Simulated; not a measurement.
# Simulated STM of Pd(110)-(1x2) missing row, part 2 of 4

Wanted: filled- and empty-state images of Pd(110)-(1x2) missing row.

Plane-wave DFT, PBE, built-in PAW (the session's first sound run).

So far, work function, upper face (eV): step 2 (relaxation) 4.95.

### Step 3. Images and spectra

This step: plane-wave DFT, PBE, built-in PAW; Tersoff-Hamann images.

In the Tersoff-Hamann model the current follows the density of the states between the Fermi level and the bias, at the tip's place. That density is a faint tail, so the mesh is dense, empty bands are added and converged tightly, and narrow windows give the spectrum.

The input, input.yaml:

```yaml
crystal:
  lattice:
    - [7.78, 0.0, 0.0]
    - [0.0, 2.7506453788, 0.0]
    - [0.0, 0.0, 22.5012907576]
  atoms:
    - { symbol: Pd, position: [0.0, 0.0, 0.377756107] }
    - { symbol: Pd, position: [0.5, 0.0, 0.377756107] }
    - { symbol: Pd, position: [0.25, 0.5, 0.4388780535] }
    - { symbol: Pd, position: [0.75, 0.5, 0.4388780535] }
    - { symbol: Pd, position: [0.0, 0.0, 0.5004589259] }
    - { symbol: Pd, position: [0.5, 0.0, 0.5039436023] }
    - { symbol: Pd, position: [0.2561257632, 0.5, 0.5654789258] }
    - { symbol: Pd, position: [0.7438742368, 0.5, 0.5654789258] }
    - { symbol: Pd, position: [0.0, 0.0, 0.6210240433] }
kpoints:
  mp_grid: { grid: [8, 22, 1] }
hamiltonian:
  xc: pbe
scf:
  occupations: { method: fermi_dirac, width: 0.05 }
  convergence: { dr2_threshold: 1.0e-09 }
  n_extra_bands: 20
efield:
  axis: 3
  dipole_correction: true
  ramp_position: 0.97
  ramp_width: 0.06
output:
  band_densities:
    - { e_range: [-0.05, 0] }
    - { e_range: [-0.4, 0] }
    - { e_range: [-1.2, 0] }
    - { e_range: [0, 0.05] }
    - { e_range: [0, 0.4] }
    - { e_range: [0, 1.2] }
    - { e_range: [-2.0, -1.8] }
    - { e_range: [-1.8, -1.6] }
    - { e_range: [-1.6, -1.4] }
    - { e_range: [-1.4, -1.2] }
    - { e_range: [-1.2, -1.0] }
    - { e_range: [-1.0, -0.8] }
    - { e_range: [-0.8, -0.6] }
    - { e_range: [-0.6, -0.4] }
    - { e_range: [-0.4, -0.2] }
    - { e_range: [-0.2, 0.0] }
    - { e_range: [0.0, 0.2] }
    - { e_range: [0.2, 0.4] }
    - { e_range: [0.4, 0.6] }
    - { e_range: [0.6, 0.8] }
    - { e_range: [0.8, 1.0] }
    - { e_range: [1.0, 1.2] }
    - { e_range: [1.2, 1.4] }
    - { e_range: [1.4, 1.6] }
    - { e_range: [1.6, 1.8] }
    - { e_range: [1.8, 2.0] }
  band_residual_tolerance: 0.0001
  dos: { projected: true, e_range: [-5, 4] }
  write_potential: true
  write_density: true
  volumetric_format: npy
```

Started as:

```sh
$ dft run input.yaml --threads 4 --pin off --max-ram 6144MiB --backend cpu --events-out ev --progress --plain --runs-dir out
```

Numbers of over 12 decimals in the logs are rounded to 6 here.

What it wrote:

```text
[...]
Crystal: 9 atoms, lattice volume = 481.528 Å³
Basis set: ecut = 420 eV, 9437 PW (Γ)
Bands: 101, of which v1, the nominal top of the filled ones, is band 81 counted from 1 (80 counted from 0)
Symmetry: 4 space group operations
[...]
k-points: 60 of 176
[...]
SCF iter   1: F=—  HF=-62751.467610 eV  |F-HF|=—  |Δ(HF+E_count)|=         —  Δρ=7.96e-3  dr2=1.00e0  ethr=1.77e-3  p=-0.026 e·Å  D=-9.81e-3 V/Å  ΔV_dip=0.22 eV  dr2_dipole=5.82e-2  V_vac-E_F(+/−)=4.81/4.59 eV  ⟨swp⟩=8.3  Hψ=27949  notcnv=0  defer=243
[...]
SCF iter  15: F=-62751.420116 eV  HF=-62751.420116 eV  |F-HF|=2.37e-9  |Δ(HF+E_count)|=   1.64e-8  Δρ=3.10e-7  dr2=9.50e-10  ethr=1.00e-12  p=-0.014 e·Å  D=-5.41e-3 V/Å  ΔV_dip=0.12 eV  dr2_dipole=2.51e-11  V_vac-E_F(+/−)=4.97/4.85 eV  ⟨swp⟩=20.9  Hψ=30559  notcnv=0
SCF 1 converged in 15 iterations: F = -62751.420116 eV  dr2 = 9.50e-10
[...]
SCF converged after 15 iterations
Free energy (F): -62751.420116 eV
[...]
Internal energy: -62751.245524 eV  (E = F + TS)
E sigma→0 (E₀):  -62751.332820 eV
Entropy (-TS):   -0.174592 eV (-19.399 meV/atom)
Fermi energy:    1.882614 eV
Dipole field:    D = -0.005415 V/Å  (p = -0.014411 e·Å, saw-weighted, corrected)
Work function:   Φ+ = 4.9671 eV   Φ− = 4.8452 eV
[...]
--- Band table (eV; the first three rows and the last of 60) ---
  k-point 0: bands = [... 77 lower, 1.5802, 1.6209, 1.6811, 1.7748, 1.8174, 1.8918, 1.9911, 2.1503, ... 16 higher]
  k-point 1: bands = [... 77 lower, 1.5508, 1.5766, 1.6995, 1.7193, 1.8085, 1.8192, 1.9376, 2.0644, ... 16 higher]
  k-point 2: bands = [... 77 lower, 1.4076, 1.5206, 1.5383, 1.6336, 1.8887, 1.9328, 1.9541, 1.9911, ... 16 higher]
  k-point 59: bands = [... 77 lower, 1.9997, 2.0321, 2.0535, 2.0993, 4.4539, 4.6153, 4.6689, 4.7027, ... 16 higher]
--- Band densities, each state counted as filled ---
  window                                       electrons  max residual (eV)  cut levels
  e_range: [-0.05, 0]                           0.727273             4.5e-6           0
  e_range: [-0.4, 0]                            9.045455             4.5e-6           0
  e_range: [-1.2, 0]                           26.761364             4.5e-6           0
  e_range: [0, 0.05]                            1.522727             9.1e-6           0
  e_range: [0, 0.4]                             4.909091             4.9e-5           0
  e_range: [0, 1.2]                             6.931818             4.9e-5           0
  e_range: [-2, -1.8]                           3.704545             2.1e-6           0
  e_range: [-1.8, -1.6]                         3.704545             1.9e-6           0
  e_range: [-1.6, -1.4]                         3.954545             2.2e-6           0
  e_range: [-1.4, -1.2]                         4.147727             2.8e-6           0
  e_range: [-1.2, -1]                           4.102273             2.7e-6           0
  e_range: [-1, -0.8]                           3.750000             2.7e-6           0
  e_range: [-0.8, -0.6]                         4.250000             2.5e-6           0
  e_range: [-0.6, -0.4]                         5.613636             2.8e-6           0
  e_range: [-0.4, -0.2]                         5.545455             2.9e-6           0
  e_range: [-0.2, 0]                            3.500000             4.5e-6           0
  e_range: [0, 0.2]                             4.181818             3.9e-5           0
  e_range: [0.2, 0.4]                           0.727273             4.9e-5           0
  e_range: [0.4, 0.6]                           0.545455             4.6e-5           0
  e_range: [0.6, 0.8]                           0.329545             3.5e-5           0
  e_range: [0.8, 1]                             0.693182             3.4e-5           0
  e_range: [1, 1.2]                             0.454545             2.6e-5           0
  e_range: [1.2, 1.4]                           0.545455             3.2e-5           0
  e_range: [1.4, 1.6]                           0.340909             3.4e-5           0
  e_range: [1.6, 1.8]                           0.772727             3.1e-5           0
  e_range: [1.8, 2]                             0.454545             2.3e-5           0
```

It took 2.8 min on 4 threads of Arm Neoverse V1, shared host; peak memory 3.2 GiB; 11 min of CPU time.

This step gave:

```
energy at zero smearing        : -62751.3328 eV
work function, upper face      : 4.967 eV
work function, lower face      : 4.845 eV
dipole along the normal        : -0.01441 e·Å
decay constant at -0.05 V      : 1.298 Å⁻¹
decay constant at -0.4 V       : 1.281 Å⁻¹
decay constant at -1.2 V       : 1.296 Å⁻¹
decay constant at +0.05 V      : 1.282 Å⁻¹
decay constant at +0.4 V       : 1.235 Å⁻¹
decay constant at +1.2 V       : 1.077 Å⁻¹
step between the vacuum levels : 0.1219 eV
```

Tip height over the top atom over a1 and a2. Constant current at the density 1.062e-07 e/Å^3, sample bias +0.05 V.

Ten even steps from '0' (3.50 Å) to '9' (4.84 Å):
```
999988765421000012456788999
999988765421000012456788999
999988765421000012456788999
999988765421000012456788999
999988765421000012456788999
999988765421000012456788999
999988765421000012456788999
999987765421000012456778999
999987765421000012456778999
999987765421000012456778999
999987765421000012456778999
999987765421000012456778999
999988765421000012456788999
999988765421000012456788999
999988765421000012456788999
999988765421000012456788999
999988765421000012456788999
999988765421000012456788999
999988765421000012456788999
999988765421000012456788999
```
Columns: a1 from 0 to 0.963; rows upwards: a2 from 0 to 0.95.

Tip height over the top atom over a1 and a2. Constant current at the density 2.552e-05 e/Å^3, sample bias +0.4 V.

Ten even steps from '_' (1.78 Å) to '@' (3.42 Å):
```
@@@@@@@@%%%%##**++--::..________..::--++**##%%%%@@@@@@
@@@@@@@@%%%%##**++--::..________..::--++**##%%%%@@@@@@
@@@@@@@@%%%%##**++--::..________..::--++**##%%%%@@@@@@
@@@@@@@@%%####**==--::..________..::--==**####%%@@@@@@
@@@@@@@@%%####**==--::..________..::--==**####%%@@@@@@
@@@@@@%%%%##**++==--::..________..::--==++**##%%%%@@@@
@@@@@@%%%%##**++==--::..________..::--==++**##%%%%@@@@
@@@@@@%%%%##**++==--::..________..::--==++**##%%%%@@@@
@@@@@@%%%%##**++==--::..________..::--==++**##%%%%@@@@
@@@@@@%%%%##**++==--::..________..::--==++**##%%%%@@@@
@@@@@@%%%%##**++==--::..________..::--==++**##%%%%@@@@
@@@@@@%%%%##**++==--::..________..::--==++**##%%%%@@@@
@@@@@@%%%%##**++==--::..________..::--==++**##%%%%@@@@
@@@@@@%%%%##**++==--::..________..::--==++**##%%%%@@@@
@@@@@@@@%%####**==--::..________..::--==**####%%@@@@@@
@@@@@@@@%%####**==--::..________..::--==**####%%@@@@@@
@@@@@@@@%%%%##**++--::..________..::--++**##%%%%@@@@@@
@@@@@@@@%%%%##**++--::..________..::--++**##%%%%@@@@@@
@@@@@@@@%%%%##**++--::..________..::--++**##%%%%@@@@@@
@@@@@@@@%%%%##**++--::..________..::--++**##%%%%@@@@@@
```
Columns: a1 from 0 to 0.963; rows upwards: a2 from 0 to 0.95.

Tip height over the top atom over a1 and a2. Constant current at the density 2.541e-04 e/Å^3, sample bias +1.2 V.

Ten even steps from '_' (1.71 Å) to '@' (3.42 Å):
```
@@@@@@@@%%%%##**++--::..________..::--++**##%%%%@@@@@@
@@@@@@@@%%%%##**++--::..________..::--++**##%%%%@@@@@@
@@@@@@@@%%%%##**++--::..________..::--++**##%%%%@@@@@@
@@@@@@@@%%%%##**++--::..________..::--++**##%%%%@@@@@@
@@@@@@@@%%%%##**++--::..________..::--++**##%%%%@@@@@@
@@@@@@@@%%%%##**==--::..________..::--==**##%%%%@@@@@@
@@@@@@@@%%####**==--::..________..::--==**####%%@@@@@@
@@@@@@@@%%####**==--::..________..::--==**####%%@@@@@@
@@@@@@@@%%####**==--::..________..::--==**####%%@@@@@@
@@@@@@@@%%####**==--::..________..::--==**####%%@@@@@@
@@@@@@@@%%####**==--::..________..::--==**####%%@@@@@@
@@@@@@@@%%####**==--::..________..::--==**####%%@@@@@@
@@@@@@@@%%####**==--::..________..::--==**####%%@@@@@@
@@@@@@@@%%%%##**==--::..________..::--==**##%%%%@@@@@@
@@@@@@@@%%%%##**++--::..________..::--++**##%%%%@@@@@@
@@@@@@@@%%%%##**++--::..________..::--++**##%%%%@@@@@@
@@@@@@@@%%%%##**++--::..________..::--++**##%%%%@@@@@@
@@@@@@@@%%%%##**++--::..________..::--++**##%%%%@@@@@@
@@@@@@@@%%%%##**++--::..________..::--++**##%%%%@@@@@@
@@@@@@@@%%%%##**++--::..________..::--++**##%%%%@@@@@@
```
Columns: a1 from 0 to 0.963; rows upwards: a2 from 0 to 0.95.

Tip height over the top atom over a1 and a2. Constant current at the density 1.029e-05 e/Å^3, sample bias +1.2 V.

Ten even steps from '_' (3.67 Å) to '@' (4.82 Å):
```
@@@@@@@@%%%%##**++==::..________..::==++**##%%%%@@@@@@
@@@@@@@@%%%%##**++==::..________..::==++**##%%%%@@@@@@
@@@@@@@@%%%%##**++==::..________..::==++**##%%%%@@@@@@
@@@@@@@@%%%%##**++==::..________..::==++**##%%%%@@@@@@
@@@@@@@@%%%%##**++==::..________..::==++**##%%%%@@@@@@
@@@@@@@@%%%%##**++==::..________..::==++**##%%%%@@@@@@
@@@@@@@@%%%%##**++==::..________..::==++**##%%%%@@@@@@
@@@@@@@@%%%%##**++==::..________..::==++**##%%%%@@@@@@
@@@@@@@@%%%%##**++==::..________..::==++**##%%%%@@@@@@
@@@@@@@@%%%%##**++==::..________..::==++**##%%%%@@@@@@
@@@@@@@@%%%%##**++==::..________..::==++**##%%%%@@@@@@
@@@@@@@@%%%%##**++==::..________..::==++**##%%%%@@@@@@
@@@@@@@@%%%%##**++==::..________..::==++**##%%%%@@@@@@
@@@@@@@@%%%%##**++==::..________..::==++**##%%%%@@@@@@
@@@@@@@@%%%%##**++==::..________..::==++**##%%%%@@@@@@
@@@@@@@@%%%%##**++==::..________..::==++**##%%%%@@@@@@
@@@@@@@@%%%%##**++==::..________..::==++**##%%%%@@@@@@
@@@@@@@@%%%%##**++==::..________..::==++**##%%%%@@@@@@
@@@@@@@@%%%%##**++==::..________..::==++**##%%%%@@@@@@
@@@@@@@@%%%%##**++==::..________..::==++**##%%%%@@@@@@
```
Columns: a1 from 0 to 0.963; rows upwards: a2 from 0 to 0.95.

Density over a1 and a2. Constant height 4.5 Å over the top atom, sample bias +1.2 V.

Ten even steps from '_' (0.23 × 1e-5 e/Å³) to '@' (2.14 × 1e-5 e/Å³):
```
@@@@@@%%**++==--::..________________..::--==++**%%@@@@
@@@@@@%%**++==--::..________________..::--==++**%%@@@@
@@@@@@%%**++==--::..________________..::--==++**%%@@@@
@@@@@@%%**++==--::..________________..::--==++**%%@@@@
@@@@@@%%**++==--::..________________..::--==++**%%@@@@
@@@@@@%%**++==--::..________________..::--==++**%%@@@@
@@@@%%##**++==--::..________________..::--==++**##%%@@
@@@@%%##**++==--::..________________..::--==++**##%%@@
@@@@%%##**++==--::..________________..::--==++**##%%@@
@@@@%%##**++==--::..________________..::--==++**##%%@@
@@@@%%##**++==--::..________________..::--==++**##%%@@
@@@@%%##**++==--::..________________..::--==++**##%%@@
@@@@%%##**++==--::..________________..::--==++**##%%@@
@@@@@@%%**++==--::..________________..::--==++**%%@@@@
@@@@@@%%**++==--::..________________..::--==++**%%@@@@
@@@@@@%%**++==--::..________________..::--==++**%%@@@@
@@@@@@%%**++==--::..________________..::--==++**%%@@@@
@@@@@@%%**++==--::..________________..::--==++**%%@@@@
@@@@@@%%**++==--::..________________..::--==++**%%@@@@
@@@@@@%%**++==--::..________________..::--==++**%%@@@@
```
Columns: a1 from 0 to 0.963; rows upwards: a2 from 0 to 0.95.

Table of local density of states 4 A over the top atom by energy, zero at the Fermi level; values in e/(Å³ eV):

| energy (eV) | mean over the cell | over Pd (atom 9) |
| --- | --- | --- |
| -1.90 | 1.1e-6 | 2.3e-6 |
| -1.70 | 1.8e-6 | 3.1e-6 |
| -1.50 | 4.5e-6 | 1.0e-5 |
| -1.30 | 4.5e-6 | 1.1e-5 |
| -1.10 | 4.9e-6 | 1.1e-5 |
| -0.90 | 3.8e-6 | 8.3e-6 |
| -0.70 | 1.3e-5 | 3.2e-5 |
| -0.50 | 1.0e-5 | 2.2e-5 |
| -0.30 | 1.1e-5 | 2.8e-5 |
| -0.10 | 4.8e-6 | 1.3e-5 |
| -0.03 | 4.9e-6 | 1.4e-5 |
| 0.03 | 7.7e-6 | 2.2e-5 |
| 0.10 | 4.9e-6 | 1.4e-5 |
| 0.30 | 5.9e-6 | 1.3e-5 |
| 0.50 | 2.5e-5 | 5.8e-5 |
| 0.70 | 3.8e-5 | 8.8e-5 |
| 0.90 | 4.0e-5 | 9.0e-5 |
| 1.10 | 3.8e-5 | 7.6e-5 |
| 1.30 | 3.2e-5 | 6.1e-5 |
| 1.50 | 2.4e-5 | 4.2e-5 |
| 1.70 | 3.6e-5 | 6.9e-5 |
| 1.90 | 2.6e-5 | 4.6e-5 |

States from -1.2 to 0 eV. Table of planar mean of the window's density by height over the top atom:

| height over the top atom (Å) | planar mean of the window's density (e/Å³) |
| --- | --- |
| 1.50 | 0.00609 |
| 1.75 | 0.00320 |
| 2.00 | 0.00167 |
| 2.25 | 8.7e-4 |
| 2.50 | 4.6e-4 |
| 2.75 | 2.4e-4 |
| 3.00 | 1.3e-4 |
| 3.25 | 6.7e-5 |
| 3.50 | 3.5e-5 |
| 3.75 | 1.8e-5 |
| 4.00 | 9.6e-6 |
| 4.25 | 5.0e-6 |
| 4.50 | 2.6e-6 |
| 4.75 | 1.4e-6 |
| 5.00 | 7.1e-7 |
| 5.25 | 3.7e-7 |
| 5.50 | 2.0e-7 |
| 5.75 | 1.0e-7 |
| 6.00 | 5.4e-8 |
| 6.25 | 2.8e-8 |
| 6.50 | 1.5e-8 |
| 6.75 | 7.8e-9 |
| 7.00 | 4.0e-9 |

Projected DOS per atom over height of the atomic layer and energy from the Fermi level. Layers: Pd2 Pd2 Pd2 Pd2 Pd from below.

Ten even steps from '0' (0.01 states/eV) to '9' (3.22 states/eV), each cell a mean:
```
00000
00000
00000
00000
00000
00000
00000
00000
00000
55555
97698
85487
85578
84558
75578
76777
56555
57445
26554
25843
16831
01100
```
Columns: height of the atomic layer (Å) from 8.5 to 14.0 (not evenly spaced); rows upwards: energy from the Fermi level (eV) from -4.97 to 3.92.

Band density in the ca plane at fractional y = 0.000, with atoms of Pd within 0.2 Å of it.

Ten steps, logarithmic in the rise over the least value, from '0' (0.000 Å⁻³) to '9' (0.070 Å⁻³), each cell a mean:
```
00000000000236788741478887315788753100000000
00000000000123466420245643102576432000000000
00000000000012233100012320000244211000000000
00000000000001111000000100010011100000000000
00000000000000000000000000111000000000000000
00000000000000000000000000110000000000000000
00000000000001110000000000000000000000000000
00000000000012332100022222100000000000000000
00000000000013555410146564210000000000000000
00000000000013587410147885210000000000000000
00000000000012588410147874110000000000000000
00000000000013566510157775210000000000000000
00000000000012443200134343100000000000000000
00000000000001221000001111000000000000000000
00000000000000110000000000100000000000000000
00000000000000000000000000111000000000000000
00000000000000110000000000011001000000000000
00000000000011222100001210000122110000000000
00000000000123454210124532001365321000000000
00000000000135677530366765214687642100000000
00000000000246888841589998326998853100000000
```
Columns run along c (16.0 Å, from fractional 0.13 to 0.84 of the cell), rows up along a (7.8 Å). Atoms in or near the plane, at fractional coordinates: Pd at (0.38, 0.00), Pd at (0.38, 0.50), Pd at (0.50, 0.00), Pd at (0.50, 0.50), Pd at (0.62, 0.00).

(Continued in part 3 of 4.)

[Logs are printed without paths, hosts, clocks, repeated set-up lines and the standing remarks that a program may print on its own settings, such as how far it seeks lower states.]

[Hosts, paths, dates, database ids (printed as entryN), source tags and the programs' standing remarks are cut or masked in the printed files.]
